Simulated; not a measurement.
# BiN (model cell, started as rocksalt type), mode at Γ of 204.1i cm⁻¹, pattern of space group no. 44: energy from the parent against largest atomic shift, fitted and tested on a withheld row

System: BiN (model cell, started as rocksalt type), mode at Γ of 204.1i cm⁻¹, pattern of space group no. 44, 1 Bi and 1 N in the cell. Cell as run: a = 3.593, b = 3.593, c = 3.593 Å, angles 60.0, 60.0, 60.0°, 2 atoms. From the study “BiN (model cell, started as rocksalt type): a soft mode frozen in”.

Method: DFT PBEsol, scalar-relativistic, plane waves, PAW. Settings shared by all rows: cutoff 420 eV, 12×12×12 k-mesh, Gaussian occupations, smearing width 0.02 eV. Each path keeps the symmetry of its pattern, so a lower phase may lie along a pattern not tried. Spin-orbit coupling is left out, which can matter for the heavy elements here. The starting cell was built on a prototype and not taken from a measurement, so the phase need not exist.

The table, with one value held back:

```tsv
largest atomic shift (Å)	energy from the parent (meV/atom)
0	0.00
0.04	-0.90
0.08	-3.47
0.14	-9.51
0.22	-18.26
0.32	-20.67
0.45	?
```

**Question.** Choose a law, fit it, and give the withheld energy from the parent (largest atomic shift = 0.45 Å).

**Law.** Measured from the parent, where it is zero, the energy is expanded in even powers of the amplitude, as for a mode whose two signs are alike. In symbols, E = c2 u² + c4 u⁴ + c6 u⁶, with energy from the parent in meV/atom.

**Fit.** Least squares on 5 rows gives c2 = -565.7, c4 = 4199.74 and c6 = -6314.38.

```tsv
largest atomic shift (Å)	computed	fit	computed − fit
0.04	-0.90	-0.894	-0.006
0.08	-3.47	-3.450	-0.020
0.14	-9.51	-9.522	0.012
0.22	-18.26	-18.258	-0.002
0.32	-20.67	-20.670	0.000
```

The quadratic term is negative, so the parent is unstable along this mode; the fit's minimum lies at u = 0.288 Å, 21.6 meV/atom down.

**Prediction.** At largest atomic shift = 0.45 Å the law predicts 5.228 meV/atom. The computed value is 12.12 meV/atom, 6.892 above the prediction (131.8 % of it). The row lies beyond the fitted rows, so this is an extrapolation. The miss is 640 times the rms residual of the fit, 0.011.

So the prediction fails: the law follows the fitted rows but not this one.

Measured cost of this study's runs, whether or not they are used above (PBEsol, BiN, 2 atoms, cutoff 420 eV), all on 4 threads of Arm Neoverse V1, shared host:

| run | k-mesh | q-mesh | runs | wall time |
| --- | --- | --- | --- | --- |
| SCF | 6×6×6 | – | 1 | 0.9 s |
| cell relaxation | 8×8×8 | – | 1 | 1.9 s |
| cell relaxation | 10×10×10 | – | 2 | 2 to 5.9 s each |
| cell relaxation | 12×12×12 | – | 4 | 3.2 to 28 s each |
| DFPT phonons | 12×12×12 | – | 2 | 6.1 to 92 s each |
| DFPT phonons | 12×12×12 | 4×4×4 | 1 | 3.6 min |
| SCF | 12×12×12 | – | 22 | 0.68 to 3.1 s each |
| DFPT phonons and Raman tensors | 10×10×10 | – | 1 | 6.4 min |

[Logs are printed without paths, hosts, clocks, repeated set-up lines and the standing remarks that a program may print on its own settings, such as how far it seeks lower states.]

[Hosts, paths, dates, database ids (printed as entryN), source tags and the programs' standing remarks are cut or masked in the printed files.]
